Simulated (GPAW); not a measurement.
## 1T-PdSTe monolayer: work function by functional and basis

Wanted: work functions and dipole of 1T-PdSTe monolayer, with the cost of each level. Where a layer proves gapped, the work function hangs on where the smearing puts the Fermi level, and the band edges take its place.

Method: GPAW, PAW setups; layer in a repeated cell with vacuum, relaxation of atoms and in-plane cell, in the first sound run; inputs show where later runs differ, in GPAW 26.7.0.

This is a report of a sequence of runs, with most program output left out.

## (1) Starting point

The cell holds 3 atoms: 1 Te, 1 Pd and 1 S. Its edges and angles: a = 3.790 Å, b = 3.790 Å, c = 20.391 Å, α = 90.0°, β = 90.0°, γ = 120.0°. Vacuum lies along c.

## (2) Relaxation

The atoms are relaxed first, since the surface dipole, and with it the work function, follows the positions of the outer layers.

File run.py:

```python
import json
import numpy as np
from ase import Atoms
from ase.filters import FrechetCellFilter
from ase.optimize import BFGS
from gpaw import GPAW, PW

slab = Atoms(
    ['Te', 'Pd', 'S'],
    positions=[
        [1.89500, 1.09408, 9.00000],
        [0.00000, 0.00000, 10.49659],
        [-0.00000, 2.18816, 11.39101]],
    cell=[[3.79, 0.0, 0.0], [-1.895, 3.28224, 0.0], [0.0, 0.0, 20.391]],
    pbc=[True, True, True])

slab.calc = GPAW(mode=PW(600), xc='PBE', kpts={'size': (9, 9, 1), 'gamma': True},
                 occupations={'name': 'fermi-dirac', 'width': 0.05}, nbands='160%',
                 convergence={'density': 1e-05}, maxiter=200,
                 symmetry={'tolerance': 1e-3}, txt='slab.txt')
result = {}
# The in-plane cell is free; stress needs a cell that repeats along all three vectors
path = []
opt = BFGS(FrechetCellFilter(slab, mask=[1, 1, 0, 0, 0, 1]), maxstep=0.2)
opt.attach(lambda: path.append((slab.get_potential_energy(), slab.positions.tolist(), slab.get_forces().tolist())))
result['relaxed'] = bool(opt.run(fmax=0.02, steps=45))
result['path'] = path
result['cell'] = slab.cell.tolist()
print('in-plane lattice', slab.cell.cellpar().round(4)[[0, 1, 5]])
energy = slab.get_potential_energy()
fermi = slab.calc.get_fermi_level()
v = slab.calc.get_electrostatic_potential().mean((0, 1)) - fermi
n = slab.calc.get_pseudo_density().mean((0, 1))
L = slab.cell[2, 2]
z = np.arange(len(v)) * L / len(v)
low, high = slab.positions[:, 2].min(), slab.positions[:, 2].max()
below, above = np.interp([low - 6.8, high + 6.8], z, v)
slopes = [np.interp(x, z, np.gradient(v, z)) for x in (low - 6.8, high + 6.8)]
eps = np.array([[slab.calc.get_eigenvalues(k, s) for k in range(len(slab.calc.get_ibz_k_points()))]
                for s in range(slab.calc.get_number_of_spins())]) - fermi
top, bottom = eps[eps < 0].max(), eps[eps > 0].min()
dipole = slab.get_dipole_moment()[2]
print(f'energy {energy:.4f} eV, Fermi level {fermi:.4f} eV, dipole {dipole:.5f} e A')
print(f'potential 6.8 A off the faces, from the Fermi level: lower {below:.4f} eV, upper {above:.4f} eV')
print(f'slope of the potential there: lower {slopes[0]:.5f}, upper {slopes[1]:.5f} eV/A')
print(f'nearest levels on the mesh: {top:.4f} and {bottom:.4f} eV')
print('magnetic moment', round(slab.get_magnetic_moment(), 3))
result.update(energy=energy, fermi=fermi, dipole=dipole, below=below, above=above, slopes=slopes, edges=[top, bottom],
              z=z.tolist(), v=v.tolist(), n=n.tolist(), positions=slab.positions.tolist(),
              forces=slab.get_forces(apply_constraint=False).tolist(), moments=slab.get_magnetic_moments().tolist())
json.dump(result, open('result.json', 'w'))
```

Launch:

```
$ OMP_NUM_THREADS=1 OPENBLAS_NUM_THREADS=1 python run.py
```

Wall time 8.9 min (1 thread of Arm Neoverse V2, shared host); peak memory 0.46 GiB.

This step gave:

| Quantity | Value |
| --- | --- |
| dipole along the normal | -0.1347 e·Å |
| levels nearest the Fermi level on the mesh | -0.2409, 0.2159 eV from the Fermi level |

Table of electrostatic potential energy of an electron (without an applied field's), less the Fermi level, planar mean by z:

z (Å), electrostatic potential energy of an electron (without an applied field's), less the Fermi level, planar mean (eV) and a bar from the least value:
```
      0.0        5.2 #############################
      0.5        5.1 #############################
      1.0        5.1 #############################
      1.5        5.0 #############################
      2.0        5.0 #############################
      2.5        4.9 #############################
      3.0        4.9 #############################
      3.5        4.9 #############################
      4.0        4.8 #############################
      4.5        4.8 #############################
      5.0        4.7 #############################
      5.5        4.7 #############################
      6.0        4.6 #############################
      6.5        4.5 ############################
      7.0        4.2 ############################
      7.5        3.4 ###########################
      8.0        0.3 #######################
      8.5       -9.3 ###########
      9.0      -17.9 
      9.5       -8.7 ############
     10.0       -8.5 ############
     10.5      -11.4 ########
     11.0       -6.6 ##############
     11.5      -12.1 #######
     12.0       -2.7 ###################
     12.5        3.9 ############################
     13.0        5.5 ##############################
     13.5        5.7 ##############################
     14.0        5.8 ##############################
     14.5        5.7 ##############################
     15.0        5.7 ##############################
     15.5        5.7 ##############################
     16.0        5.6 ##############################
     16.5        5.6 ##############################
     17.0        5.5 ##############################
     17.5        5.5 ##############################
     18.0        5.4 ##############################
     18.5        5.4 #############################
     19.0        5.3 #############################
     19.5        5.3 #############################
     20.0        5.2 #############################
```

The pseudo valence density, planar mean by z:

z (Å), pseudo valence density, planar mean (e/Å³) and a bar:
```
        5       0.00 
        6       0.00 
        7       0.01 
        8       0.15 ######
        9       0.12 ####
       10       0.80 ##############################
       11       0.54 ####################
       12       0.28 ##########
       13       0.02 #
       14       0.00 
       15       0.00
```

The relaxation lowered the energy of the cell by 0.299 eV (energies extrapolated to zero smearing; the optimiser's log prints free energies). The largest force left on a free atom is 0.016 eV/Å.

## (3) The slab's potential

The work function is the vacuum plateau of the electrostatic potential less the Fermi level; a dipole layer lets the two faces have plateaus of their own.

This step: GPAW, PAW setups; slab in vacuum (GPAW 26.7.0).

The cell differs from the one that the last finished run ended in (c 20.391 → 20.617 Å).

Changes to run.py since step 2:

```diff
@@ -3,4 +3,2 @@
 from ase import Atoms
-from ase.filters import FrechetCellFilter
-from ase.optimize import BFGS
 from gpaw import GPAW, PW
@@ -10,21 +8,14 @@
     positions=[
-        [1.89500, 1.09408, 9.00000],
-        [0.00000, 0.00000, 10.49659],
-        [-0.00000, 2.18816, 11.39101]],
-    cell=[[3.79, 0.0, 0.0], [-1.895, 3.28224, 0.0], [0.0, 0.0, 20.391]],
-    pbc=[True, True, True])
+        [1.90011, 1.09703, 9.00000],
+        [0.00000, -0.00000, 10.44199],
+        [-0.00000, 2.19406, 11.61726]],
+    cell=[[3.80021, 0.0, 0.0], [-1.90011, 3.29109, 0.0], [0.0, 0.0, 20.6173]],
+    pbc=[True, True, False])
 
-slab.calc = GPAW(mode=PW(600), xc='PBE', kpts={'size': (9, 9, 1), 'gamma': True},
+slab.calc = GPAW(mode=PW(400), xc='PBE', kpts={'size': (9, 9, 1), 'gamma': True},
                  occupations={'name': 'fermi-dirac', 'width': 0.05}, nbands='160%',
                  convergence={'density': 1e-05}, maxiter=200,
+                 poissonsolver={'dipolelayer': 'xy'},
                  symmetry={'tolerance': 1e-3}, txt='slab.txt')
 result = {}
-# The in-plane cell is free; stress needs a cell that repeats along all three vectors
-path = []
-opt = BFGS(FrechetCellFilter(slab, mask=[1, 1, 0, 0, 0, 1]), maxstep=0.2)
-opt.attach(lambda: path.append((slab.get_potential_energy(), slab.positions.tolist(), slab.get_forces().tolist())))
-result['relaxed'] = bool(opt.run(fmax=0.02, steps=45))
-result['path'] = path
-result['cell'] = slab.cell.tolist()
-print('in-plane lattice', slab.cell.cellpar().round(4)[[0, 1, 5]])
 energy = slab.get_potential_energy()
```

Wall time 35 s (1 thread); peak memory 0.21 GiB.

Numbers from this step:

* dipole along the normal: -0.1019 e·Å
* levels nearest the Fermi level on the mesh: -0.2405, 0.2142 eV from the Fermi level
* upper work function: 5.936 eV
* lower work function: 4.468 eV
* upper ionisation energy: 6.177 eV

The electrostatic potential energy of an electron (without an applied field's), less the Fermi level, planar mean by z:

z (Å), electrostatic potential energy of an electron (without an applied field's), less the Fermi level, planar mean (eV) and a bar from the least value:
```
      0.0        5.2 #############################
      0.5        4.5 ############################
      1.0        4.5 ############################
      1.5        4.5 ############################
      2.0        4.5 ############################
      2.5        4.5 ############################
      3.0        4.5 ############################
      3.5        4.5 ############################
      4.0        4.5 ############################
      4.5        4.5 ############################
      5.0        4.5 ############################
      5.5        4.5 ############################
      6.0        4.5 ############################
      6.5        4.4 ############################
      7.0        4.2 ############################
      7.5        3.5 ###########################
      8.0        0.8 ########################
      8.5       -7.8 #############
      9.0      -17.9 
      9.5       -9.7 ##########
     10.0       -7.9 #############
     10.5      -11.8 ########
     11.0       -6.8 ##############
     11.5      -11.7 ########
     12.0       -4.0 #################
     12.5        3.5 ###########################
     13.0        5.4 #############################
     13.5        5.8 ##############################
     14.0        5.9 ##############################
     14.5        5.9 ##############################
     15.0        5.9 ##############################
     15.5        5.9 ##############################
     16.0        5.9 ##############################
     16.5        5.9 ##############################
     17.0        5.9 ##############################
     17.5        5.9 ##############################
     18.0        5.9 ##############################
     18.5        5.9 ##############################
     19.0        5.9 ##############################
     19.5        5.9 ##############################
     20.0        5.9 ##############################
     20.5        5.5 #############################
```

The pseudo valence density, planar mean by z:

z (Å), pseudo valence density, planar mean (e/Å³) and a bar from the least value:
```
     0.00       0.00 
     0.64       0.00 
     1.07       0.00 
     1.72       0.00 
     2.15       0.00 
     2.79       0.00 
     3.22       0.00 
     3.87       0.00 
     4.51       0.00 
     4.94       0.00 
     5.58       0.00 
     6.01       0.00 
     6.66       0.00 
     7.09       0.01 
     7.73       0.07 #
     8.38       0.25 #####
     8.81       0.15 ###
     9.45       0.36 #######
     9.88       0.53 ###########
    10.52       1.49 ##############################
    10.95       0.62 ############
    11.60       0.31 ######
    12.03       0.29 ######
    12.67       0.07 #
    13.32       0.01 
    13.74       0.00 
    14.39       0.00 
    14.82       0.00 
    15.46       0.00 
    15.89       0.00 
    16.54       0.00 
    17.18       0.00 
    17.61       0.00 
    18.25       0.00 
    18.68       0.00 
    19.33       0.00 
    19.76       0.00 
    20.40       0.00
```

The layer is gapped, so the Fermi level lies somewhere inside the gap, set by smearing and numerics, and these work functions are no property of the material; the band edges below the vacuum level are. The potential is flat to 7.5e-5 eV/Å where it is read, so the vacuum is wide enough.

## (4) Self-consistent run: xc = "revPBE"

The same geometry under revPBE, to see how far the functional moves the levels against the vacuum.

Changes to run.py since step 3:

```diff
@@ -14,3 +14,3 @@
 
-slab.calc = GPAW(mode=PW(400), xc='PBE', kpts={'size': (9, 9, 1), 'gamma': True},
+slab.calc = GPAW(mode=PW(400), xc='revPBE', kpts={'size': (9, 9, 1), 'gamma': True},
                  occupations={'name': 'fermi-dirac', 'width': 0.05}, nbands='160%',
```

Wall time 34 s (1 thread); peak memory 0.21 GiB.

Numbers from this step:

```yaml
dipole_along_the_normal: -0.1029 e·Å
levels_nearest_the_fermi_level_on_the_mesh: -0.2472, 0.2178 eV from the Fermi level
upper_work_function: 5.849 eV
lower_work_function: 4.366 eV
upper_ionisation_energy: 6.096 eV
```

The electrostatic potential energy of an electron (without an applied field's), less the Fermi level, planar mean by z:

| z (Å) | electrostatic potential energy of an electron (without an applied field's), less the Fermi level, planar mean (eV) |
| --- | --- |
| 0.0 | 5.11 |
| 0.5 | 4.37 |
| 1.0 | 4.37 |
| 1.5 | 4.37 |
| 2.0 | 4.37 |
| 2.5 | 4.37 |
| 3.0 | 4.37 |
| 3.5 | 4.37 |
| 4.0 | 4.37 |
| 4.5 | 4.37 |
| 5.0 | 4.36 |
| 5.5 | 4.36 |
| 6.0 | 4.35 |
| 6.5 | 4.30 |
| 7.0 | 4.12 |
| 7.5 | 3.42 |
| 8.0 | 0.759 |
| 8.5 | -7.86 |
| 9.0 | -18.0 |
| 9.5 | -9.77 |
| 10.0 | -7.92 |
| 10.5 | -11.8 |
| 11.0 | -6.83 |
| 11.5 | -11.8 |
| 12.0 | -4.10 |
| 12.5 | 3.48 |
| 13.0 | 5.35 |
| 13.5 | 5.74 |
| 14.0 | 5.82 |
| 14.5 | 5.84 |
| 15.0 | 5.85 |
| 15.5 | 5.85 |
| 16.0 | 5.85 |
| 16.5 | 5.85 |
| 17.0 | 5.85 |
| 17.5 | 5.85 |
| 18.0 | 5.85 |
| 18.5 | 5.85 |
| 19.0 | 5.85 |
| 19.5 | 5.85 |
| 20.0 | 5.85 |
| 20.5 | 5.36 |

Pseudo valence density, planar mean against z:

| z (Å) | pseudo valence density, planar mean (e/Å³) |
| --- | --- |
| 0.00 | 0 |
| 0.64 | 0 |
| 1.07 | 0 |
| 1.72 | 0 |
| 2.15 | 0 |
| 2.79 | 0 |
| 3.22 | 0 |
| 3.87 | 2.4e-6 |
| 4.51 | 1.6e-5 |
| 4.94 | 4.7e-5 |
| 5.58 | 2.3e-4 |
| 6.01 | 6.9e-4 |
| 6.66 | 0.00380 |
| 7.09 | 0.0123 |
| 7.73 | 0.0687 |
| 8.38 | 0.247 |
| 8.81 | 0.154 |
| 9.45 | 0.357 |
| 9.88 | 0.525 |
| 10.52 | 1.49 |
| 10.95 | 0.616 |
| 11.60 | 0.314 |
| 12.03 | 0.290 |
| 12.67 | 0.0727 |
| 13.32 | 0.00979 |
| 13.74 | 0.00259 |
| 14.39 | 3.8e-4 |
| 14.82 | 1.1e-4 |
| 15.46 | 1.8e-5 |
| 15.89 | 5.0e-6 |
| 16.54 | 1.5e-6 |
| 17.18 | 0 |
| 17.61 | 0 |
| 18.25 | 0 |
| 18.68 | 0 |
| 19.33 | 0 |
| 19.76 | 0 |
| 20.40 | 0 |

Force by atom:

| atom | x (eV/Å) | y (eV/Å) | z (eV/Å) | size |
| --- | --- | --- | --- | --- |
| Te1 | 0.000 | 0.000 | -0.152 | 0.152 |
| Pd2 | 0.000 | 0.000 | 0.001 | 0.001 |
| S3 | 0.000 | 0.000 | 0.150 | 0.150 |

The highest filled level lies 0.247 eV under the Fermi level, so the ionisation energy from the upper face is 5.849 + 0.247 = 6.096 eV, against 6.177 eV in the base run.

## (5) Self-consistent run: xc = "LDA"

The same geometry under LDA, to see how far the functional moves the levels against the vacuum.

Changes to run.py since step 4:

```diff
@@ -14,3 +14,3 @@
 
-slab.calc = GPAW(mode=PW(400), xc='revPBE', kpts={'size': (9, 9, 1), 'gamma': True},
+slab.calc = GPAW(mode=PW(400), xc='LDA', kpts={'size': (9, 9, 1), 'gamma': True},
                  occupations={'name': 'fermi-dirac', 'width': 0.05}, nbands='160%',
```

Run time: 34 s. Hardware: 1 thread; peak memory 0.2 GiB.

Numbers from this step:

- dipole along the normal: -0.09855 e·Å
- levels nearest the Fermi level on the mesh: -0.2328, 0.2097 eV from the Fermi level
- upper work function: 6.144 eV
- lower work function: 4.724 eV
- upper ionisation energy: 6.377 eV

The electrostatic potential energy of an electron (without an applied field's), less the Fermi level, planar mean by z:

| z (Å) | electrostatic potential energy of an electron (without an applied field's), less the Fermi level, planar mean (eV) |
| --- | --- |
| 0 | 5.43 |
| 1 | 4.72 |
| 2 | 4.72 |
| 3 | 4.72 |
| 4 | 4.72 |
| 5 | 4.72 |
| 6 | 4.71 |
| 7 | 4.48 |
| 8 | 1.12 |
| 9 | -17.6 |
| 10 | -7.54 |
| 11 | -6.51 |
| 12 | -3.82 |
| 13 | 5.64 |
| 14 | 6.12 |
| 15 | 6.14 |
| 16 | 6.14 |
| 17 | 6.14 |
| 18 | 6.14 |
| 19 | 6.14 |
| 20 | 6.14 |

The highest filled level lies 0.233 eV under the Fermi level, so the ionisation energy from the upper face is 6.144 + 0.233 = 6.377 eV, against 6.177 eV in the base run.

## (6) Self-consistent run: xc = "RPBE"

The same geometry under RPBE, to see how far the functional moves the levels against the vacuum.

Changes to run.py since step 5:

```diff
@@ -14,3 +14,3 @@
 
-slab.calc = GPAW(mode=PW(400), xc='LDA', kpts={'size': (9, 9, 1), 'gamma': True},
+slab.calc = GPAW(mode=PW(400), xc='RPBE', kpts={'size': (9, 9, 1), 'gamma': True},
                  occupations={'name': 'fermi-dirac', 'width': 0.05}, nbands='160%',
```

The job ended after 34 s (1 thread; peak memory 0.21 GiB).

This step gave:

* dipole along the normal: -0.1036 e·Å
* levels nearest the Fermi level on the mesh: -0.2482, 0.2199 eV from the Fermi level
* upper work function: 5.857 eV
* lower work function: 4.365 eV
* upper ionisation energy: 6.105 eV

The highest filled level lies 0.248 eV under the Fermi level, so the ionisation energy from the upper face is 5.857 + 0.248 = 6.105 eV, against 6.177 eV in the base run.

[end of part 1 of 2]

[Logs are printed without paths, hosts, clocks, repeated set-up lines and the standing remarks that a program may print on its own settings, such as how far it seeks lower states.]

[Hosts, paths, dates, database ids (printed as entryN), source tags and the programs' standing remarks are cut or masked in the printed files.]
